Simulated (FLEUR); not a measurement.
# Calculated records

**Collinear magnetic orders of Co2/Ru4/Co2 (0001) trilayer with FLEUR**

The cell holds 8 atoms: 4 Co and 4 Ru. Cell: a = 2.706 Å, b = 2.706 Å, c = 28.413 Å, α = 90.0°, β = 90.0°, γ = 120.0°. layers at typed spacings, unrelaxed. Vacuum lies along c.

```xyz
8
Lattice="2.7058 0.0000 0.0000 -1.3529 2.3433 0.0000 0.0000 0.0000 28.4132" Properties=species:S:1:pos:R:3
Co    1.3529    0.7811    7.0000
Co    0.0000    1.5622    8.9500
Ru    1.3529    0.7811   10.9954
Ru    0.0000    1.5622   13.1362
Ru    1.3529    0.7811   15.2770
Ru    0.0000    1.5622   17.4178
Co    1.3529    0.7811   19.4632
Co    0.0000    1.5622   21.4132
```

- method: PBE; all-electron FLAPW film, Dirac cores, scalar-relativistic bands
- program: FLEUR MaX-R8.1
- settings of one run: kmax 3.66 1/bohr, gmax 11 1/bohr, muffin tin radii Co: 2.24, Ru: 2.38 bohr, lmax Co: [8, 6], Ru: [8, 6], hist occupations, smearing width 0.05 eV, mixer Anderson, mixing 0.03, max iterations 170, stop 1.00e-5 me/bohr³, film mode on, collinear spin, 20×20×1 k-mesh, value 4, mesh matched on, starting moments 2 2 0 0 0 0 -2 -2 μB
- cost: 2 runs, 25 min in all on 4 MPI ranks of Arm Neoverse V1, shared host (the runs of this entry)
- notes: This is the lowest of 2 finished starts, no proof of the ground state.
- lowest state found: antiferromagnetic (initial antiferro ++--)
- largest site spin moment: 1.90 μB
- next finished state: ferromagnetic, 4.75 meV a seeded atom higher

The lowest state found is antiferromagnetic, reached from the start antiferro ++--, with moments up to 1.90 μB. The next finished state costs 4.7 meV a seeded atom.

[Logs and program files are shortened in this print: banners, set-up blocks, solver, clock and traceback lines can be left out without a mark of their own.]

[Logs are printed without paths, hosts, clocks, repeated set-up lines and the standing remarks that a program may print on its own settings, such as how far it seeks lower states.]

[Hosts, paths, dates, database ids (printed as entryN), source tags and the programs' standing remarks are cut or masked in the printed files.]

[Where a cell is said to come from a database of computed structures, the database is the Materials Project.]
